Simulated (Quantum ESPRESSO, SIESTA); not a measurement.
## zincblende CdTe: pressure against volume, fitted and tested on a withheld row

System: zincblende CdTe, 1 Cd and 1 Te in the cell, space group F-43m.

Method: Kohn-Sham DFT, PBEsol, GBRV 1.5 ultrasoft pseudopotentials, plane waves (Quantum ESPRESSO 7.5). Settings shared by all rows: setting pp gbrv-pbesol-1.5, setting xc PBEsol, setting ecut 45, setting ecutrho 270, setting stress on, setting alpha 0.7, setting mix plain, setting width 0.01, setting sym 1, setting ε 1.00e-8, setting k (6, 6, 6), 6×6×6 k-mesh.

Each row is one run; the cell is scaled evenly and the fractional positions agree within 0.0002.

Results; the value marked ? is withheld (times on 2 MPI ranks of Arm Neoverse N1, shared host):

```tsv
volume (Å³/atom)	pressure (GPa)	time
33.515	1.098	14 s
34.244	0.139	15 s
34.972	-0.701	15 s
35.701	-1.457	15 s
36.429	-2.116	15 s
37.158	-2.672	13 s
37.886	-3.219	16 s
38.615	?	15 s
39.344	-4.051	16 s
```

**Question.** Fit the rows given and predict the pressure at volume = 38.615 Å³/atom.

**Law.** The bulk modulus is B = −dP/d ln V, and it changes with volume, so the pressure is fitted as a parabola in u = ln(V/36.429). In symbols, P = c0 + c1 u + c2 u², with pressure in GPa.

**Fit.** Least squares on 8 rows gives c0 = -2.1125, c1 = -31.4402 and c2 = 82.7382.

```tsv
volume (Å³/atom)	u	computed	fit	computed − fit
33.515	-0.083372	1.098	1.0838	0.0142
34.244	-0.061854	0.139	0.1487	-0.0097
34.972	-0.040817	-0.701	-0.6913	-0.0097
35.701	-0.020186	-1.457	-1.4441	-0.0129
36.429	0	-2.116	-2.1125	-0.0035
37.158	0.019814	-2.672	-2.7030	0.0310
37.886	0.039216	-3.219	-3.2182	-0.0008
39.344	0.076978	-4.051	-4.0424	-0.0086
```

At V = 36.429, where u = 0, the slope gives B = −dP/d ln V = 31.4 GPa. The fit crosses zero pressure at u = -0.0583, V = 34.37 Å³/atom.

**Prediction.** At volume = 38.615 Å³/atom, u = 0.058276, so the law predicts -3.6637 GPa. The computed value is -3.655 GPa, 0.0087 above the prediction (0.2 % of it). The row lies between fitted rows, so this is an interpolation. The miss is smaller than the rms residual of the fit, 0.0141.

[Logs are printed without paths, hosts, clocks, repeated set-up lines and the standing remarks that a program may print on its own settings, such as how far it seeks lower states.]

[Hosts, paths, dates, database ids (printed as entryN), source tags and the programs' standing remarks are cut or masked in the printed files.]
